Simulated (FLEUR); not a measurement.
## Magnetic state of 1 ML Cr on Cu(001), 2 substrate layers from several starts

Aim: find out whether 1 ML Cr on Cu(001), 2 substrate layers carries moments, and which collinear order costs least.

Calculated with FLEUR MaX-R8.1; PBEsol; all-electron FLAPW film, Dirac cores, scalar-relativistic bands.

## 1. Starting point

The cell holds 3 atoms: 2 Cu and 1 Cr. Its edges and angles: a = 2.556 Å, b = 2.556 Å, c = 17.618 Å, α = 90.0°, β = 90.0°, γ = 90.0°. Pseudomorphic film on a typed substrate lattice, hard-sphere layer spacings, unrelaxed. Vacuum lies along c.

Coordinates:

```xyz
3
Lattice="2.5562 0.0000 0.0000 0.0000 2.5562 0.0000 0.0000 0.0000 17.6177" Properties=species:S:1:pos:R:3
Cu    0.0000    0.0000    7.0000
Cu    1.2781    1.2781    8.8075
Cr    0.0000    0.0000   10.6177
```

## 2. Start 1: ferro +

The parallel start comes first: it shows whether parallel moments hold.

inpgen writes inp.xml from crystal.txt; cutoffs, mixing, functional, smearing and local orbitals are then set in the file. The k list default-1 (kpts.xml, not shown) is a Γ-centred 10×10×1 mesh; where the ranks do not divide the number of points, some are split in two of half the weight.

inp.xml reads:

```
<?xml version="1.0" encoding="UTF-8" standalone="no"?>
<fleurInput fleurInputVersion="0.39">
   <comment>
      CrCu2
   </comment>
   <calculationSetup>
      <cutoffs Kmax="3.6" Gmax="10.8" GmaxXC="10.8" numbands="0"/>
      <scfLoop itmax="120" minDistance="0.00002" maxIterBroyd="15" imix="Anderson" alpha="0.03" precondParam="0.0" spinf="2.0" sdNocoIR="T"/>
      <coreElectrons ctail="T" frcor="F" kcrel="0" coretail_lmax="0"/>
      <xcFunctional name="PBEs" relativisticCorrections="F"/>
      <magnetism jspins="2"/>
      <soc l_soc="F" theta="0.0" phi="0.0" spav="F"/>
      <expertModes spex="0" secvar="F"/>
      <geometryOptimization l_f="F" forcealpha="1.0" forcemix="BFGS" epsdisp="0.00001" epsforce="0.00001"/>
      <ldaU l_linMix="F" mixParam="0.05" spinf="1.0"/>
   </calculationSetup>
   <cell>
      <bzIntegration valenceElectrons="36.0" mode="hist" fermiSmearingEnergy="0.00293995">
         <kPointListSelection listName="default-1"/>
         <xi:include xmlns:xi="http://www.w3.org/2001/XInclude" href="kpts.xml"> </xi:include>
      </bzIntegration>
      <xi:include xmlns:xi="http://www.w3.org/2001/XInclude" href="sym.xml"> </xi:include>
      <filmLattice scale="1.0" dVac="12.22" dTilda="14.72">
         <bravaisMatrixFilm>
            <row-1>    4.8305009121673983     0.0000000000000000</row-1>
            <row-2>    0.0000000000000000     4.8305009121673983</row-2>
         </bravaisMatrixFilm>
         <vacuumEnergyParameters vacuum="1" spinUp="-.25" spinDown="-.25"/>
         <vacuumEnergyParameters vacuum="2" spinUp="-.25" spinDown="-.25"/>
      </filmLattice>
   </cell>
   <atomSpecies>
      <species name="Copper (Cu)" element="Cu" atomicNumber="29">
         <mtSphere radius="2.29" gridPoints="757" logIncrement="0.016"/>
         <atomicCutoffs lmax="8" lnonsphr="6"/>
         <electronConfig flipSpins="F">
            <coreConfig>(1s1/2) (2s1/2) (2p1/2) (2p3/2) (3s1/2) (3p1/2) (3p3/2)</coreConfig>
            <valenceConfig>(4s1/2) (3d3/2) (3d5/2)</valenceConfig>
            <stateOccupation state="(4s1/2)" spinUp="0.500000" spinDown="0.500000"/>
         </electronConfig>
         <energyParameters s="4" p="4" d="3" f="4"/>
      </species>
      <species name="Chromium (2.500" element="Cr" atomicNumber="24">
         <mtSphere radius="2.29" gridPoints="757" logIncrement="0.016"/>
         <atomicCutoffs lmax="8" lnonsphr="6"/>
         <electronConfig flipSpins="F">
            <coreConfig>(1s1/2) (2s1/2) (2p1/2) (2p3/2)</coreConfig>
            <valenceConfig>(3s1/2) (3p1/2) (3p3/2) (4s1/2) (3d3/2) (3d5/2)</valenceConfig>
            <stateOccupation state="(4s1/2)" spinUp="0.5" spinDown="0.5"/>
            <stateOccupation state="(3d3/2)" spinUp="1.0" spinDown="1.0"/>
            <stateOccupation state="(3d5/2)" spinUp="2.75" spinDown="0.25"/>
         </electronConfig>
         <energyParameters s="4" p="4" d="3" f="4"/>
         <lo type="SCLO" l="0" n="3" eDeriv="0"/>
         <lo type="SCLO" l="1" n="3" eDeriv="0"/>
      </species>
   </atomSpecies>
   <atomGroups>
      <atomGroup species="Copper (Cu)">
         <filmPos label="                   1">.0000000000 .0000000000 -3.4182191443</filmPos>
         <force calculate="T" relaxXYZ="TTT"/>
      </atomGroup>
      <atomGroup species="Copper (Cu)">
         <filmPos label="                   2">1.000/2.000 1.000/2.000 -.0025302386</filmPos>
         <force calculate="T" relaxXYZ="TTT"/>
      </atomGroup>
      <atomGroup species="Chromium (2.500">
         <filmPos label="                   3">.0000000000 .0000000000 3.4182191443</filmPos>
         <force calculate="T" relaxXYZ="TTT"/>
      </atomGroup>
   </atomGroups>
   <output dos="F" band="F" slice="F">
      <bandDOS minEnergy="-.5*Htr" maxEnergy="0.5*Htr" sigma="0.015" storeEVData="T"/>
      <plotting iplot="0" polar="F">
         <plot TwoD="T" vec1="  1.0  0.0  0.0" vec2="  0.0  1.0  0.0" vec3="  0.0  0.0  1.0" zero="  0.0  0.0 -0.5" file="plot"/>
      </plotting>
      <moessbauerParams electricFieldGradient="F" isomerShift="F" coreHyperfine="F" valenceHyperfine="F"/>
   </output>
</fleurInput>
```

crystal.txt reads:

```
CrCu2
&input film=T cartesian=F /
2.55619100000  0.00000000000  0.00000000000
0.00000000000  2.55619100000  0.00000000000
0.00000000000  0.00000000000  1.00000000000
1.8897261246
1.0 1.0 1.0

3
29 0.00000000000  0.00000000000  -3.41821914428
29 0.50000000000  0.50000000000  -0.00253023857
24 0.00000000000  0.00000000000  3.41821914428 : 2.500

&kpt div1=10 div2=10 div3=1 gamma=T /
```

The run is started by

```
> OMP_NUM_THREADS=1 inpgen -f crystal.txt > inpgen.log  # inp.xml is then edited as shown
> OMP_NUM_THREADS=1 mpirun -n 4 fleur_MPI > fleur.log
```

The log of the run:

```text
Welcome to FLEUR        (www.flapw.de)
      MaX-Release 8.1          (www.max-centre.eu)

 ========== k-point set info ==========
 Selected k-point list: default-1
 k-point list type: mesh
 0 x 0 x 0
 Number of k points: 24

 ------------Calculation Setup---------------------------
 Number of MPI-tasks      :            4
 Number of PE/node        :            4
 Number of OMP-threads    :            1
 k-points in parallel     :            4
 pe's per k-point         :            1
 No of k-point loops      :            6
 Eigenvalue solver        :       lapack
 Number of basis functions:          300
 Approximate size of matrices (H+S) per k-point:         0.003 GB
 --------------------------------------------------------
 Iteration:     1   Distance:      71.71288460 me/bohr^3
 Iteration:     2   Distance:      40.39391986 me/bohr^3
 Iteration:     3   Distance:      28.63548109 me/bohr^3
 Iteration:     4   Distance:      22.50861091 me/bohr^3
 Iteration:     5   Distance:      10.34721468 me/bohr^3
 Iteration:     6   Distance:       9.08538558 me/bohr^3
 Iteration:     7   Distance:       8.42366583 me/bohr^3
 Iteration:     8   Distance:       5.84582832 me/bohr^3
 Iteration:     9   Distance:       3.44012659 me/bohr^3
 Iteration:    10   Distance:       3.16321212 me/bohr^3
[... 85 iterations left out ...]
 Iteration:    96   Distance:       0.00010879 me/bohr^3
 Iteration:    97   Distance:       0.00009769 me/bohr^3
 Iteration:    98   Distance:       0.00008860 me/bohr^3
 Iteration:    99   Distance:       0.00004791 me/bohr^3
 Iteration:   100   Distance:       0.00004730 me/bohr^3
 Iteration:   101   Distance:       0.00004675 me/bohr^3
 Iteration:   102   Distance:       0.00004047 me/bohr^3
 Iteration:   103   Distance:       0.00002893 me/bohr^3
 Iteration:   104   Distance:       0.00002241 me/bohr^3
 Iteration:   105   Distance:       0.00001427 me/bohr^3

 ********************************************************************
 Run finished successfully
 Stop message:
   all done
 ********************************************************************

--- out.xml (last complete iteration) ---
<iteration numberForCurrentRun="  105" overallNumber="  105">
         [... left out ...]
         <bandgap value="0.0973665690" units="eV"/>
         <sumValenceSingleParticleEnergies value="-24.2961679103" units="Htr"/>
         <FermiEnergy value="-0.1941110059" units="Htr"/>
         <valenceDensity>
            <mtCharges spin="1">
               <mtCharge atomType="1" total="4.9747208" s="0.2230795" p="0.1283569" d="4.6153842" f="0.0060167"/>
               <mtCharge atomType="2" total="5.0558610" s="0.2459371" p="0.2239173" d="4.5726686" f="0.0103255"/>
               <mtCharge atomType="3" total="6.2222658" s="1.1439836" p="3.0898548" d="1.9784000" f="0.0077699"/>
            </mtCharges>
            <mtCharges spin="2">
               <mtCharge atomType="1" total="4.9747208" s="0.2230795" p="0.1283569" d="4.6153841" f="0.0060167"/>
               <mtCharge atomType="2" total="5.0558611" s="0.2459371" p="0.2239172" d="4.5726689" f="0.0103255"/>
               <mtCharge atomType="3" total="6.2222694" s="1.1439836" p="3.0898549" d="1.9784036" f="0.0077699"/>
            </mtCharges>
            <spinDependentCharge spin="1" total="17.9999980" interstitial="1.6322902" mtSpheres="16.2528476" vacuum1="0.0728665" vacuum2="0.0419935"/>
            <spinDependentCharge spin="2" total="18.0000022" interstitial="1.6322906" mtSpheres="16.2528513" vacuum1="0.0728668" vacuum2="0.0419935"/>
            <totalCharge value="36.0000001861"/>
         </valenceDensity>
         [... left out ...]
         <allElectronCharges>
            <spinDependentCharge spin="1" total="40.9999979" interstitial="1.6368763" mtSpheres="39.2482478" vacuum1="0.0728665" vacuum2="0.0420073"/>
            <spinDependentCharge spin="2" total="41.0000022" interstitial="1.6368766" mtSpheres="39.2482515" vacuum1="0.0728668" vacuum2="0.0420073"/>
            <totalCharge value="82.0000001116"/>
         </allElectronCharges>
         <magneticMomentsInMTSpheres units="muBohr">
            <globalMagMoment atomType="1" vec="0.00000   0.00000   0.00000"/>
            <localMagMoment atomType="1" vec="0.00000   0.00000   0.00000"/>
            <globalMagMoment atomType="2" vec="0.00000   0.00000   0.00000"/>
            <localMagMoment atomType="2" vec="0.00000   0.00000   0.00000"/>
            <globalMagMoment atomType="3" vec="0.00000   0.00000   0.00000"/>
            <localMagMoment atomType="3" vec="0.00000   0.00000   0.00000"/>
         </magneticMomentsInMTSpheres>
         <moessbauerParams unitsHFF="kG" unitsIS="e/bohr^3" unitsEFG="Htr/bohr^2">
         </moessbauerParams>
         <totalEnergy value="    -4357.1325389412" units="Htr">
            <sumOfEigenvalues value="    -2542.1095115335">
               <coreElectrons value="-2517.8133436232"/>
               <valenceElectrons value="-24.2961679103"/>
            </sumOfEigenvalues>
            <densityCoulombPotentialIntegral value="-6731.6672867623"/>
            <densityEffectivePotentialIntegral value="-6967.6686031810"/>
            <chargeDenXCDenIntegral value="-180.1098015481"/>
            <FockExchangeEnergyValence value="0.0000000000"/>
            <FockExchangeEnergyCore value="0.0000000000"/>
            <atomTypeDependentContributions atomType="1">
               <electronNucleiInteractionDifferentMTs value="1988.2381907008"/>
               <MadelungTerm value="-4.0975936944"/>
            </atomTypeDependentContributions>
            <atomTypeDependentContributions atomType="2">
               <electronNucleiInteractionDifferentMTs value="1989.0800045081"/>
               <MadelungTerm value="-2.8377913587"/>
            </atomTypeDependentContributions>
            <atomTypeDependentContributions atomType="3">
               <electronNucleiInteractionDifferentMTs value="1247.2840864309"/>
               <MadelungTerm value="-5.2105189667"/>
            </atomTypeDependentContributions>
            <tkbTimesEntropy value="0.0016749289"/>
            <freeEnergy value="-4357.1342138701"/>
            <extrapolationTo0K value="-4357.1333764057"/>
         </totalEnergy>
         <densityConvergence units="me/bohr^3">
            <chargeDensity spin="1" distance="0.0000066476"/>
            <chargeDensity spin="2" distance="0.0000083072"/>
            <overallChargeDensity distance="0.0000047610"/>
            <spinDensity distance="0.0000142735"/>
         </densityConvergence>
      </iteration>
```

It took 2 min on 4 MPI ranks of Intel Xeon Platinum 8488C (Sapphire Rapids), shared host; peak memory 0.34 GiB; 7.9 min of CPU time.

The spin moment in the muffin-tin sphere vanishes on all atoms.

This step gave:

```
free energy                                                       : -118563.6620 eV
program's band gap on this mesh (in a metal only a level spacing) : 0.09737 eV
final state                                                       : non-magnetic
```

After 105 cycles the seed has died away: no moment is left.

(Part 1 of 3 ends here.)

[Logs and program files are shortened in this print: banners, set-up blocks, solver, clock and traceback lines can be left out without a mark of their own.]

[Logs are printed without paths, hosts, clocks, repeated set-up lines and the standing remarks that a program may print on its own settings, such as how far it seeks lower states.]

[Hosts, paths, dates, database ids (printed as entryN), source tags and the programs' standing remarks are cut or masked in the printed files.]

[Where a cell is said to come from a database of computed structures, the database is the Materials Project.]
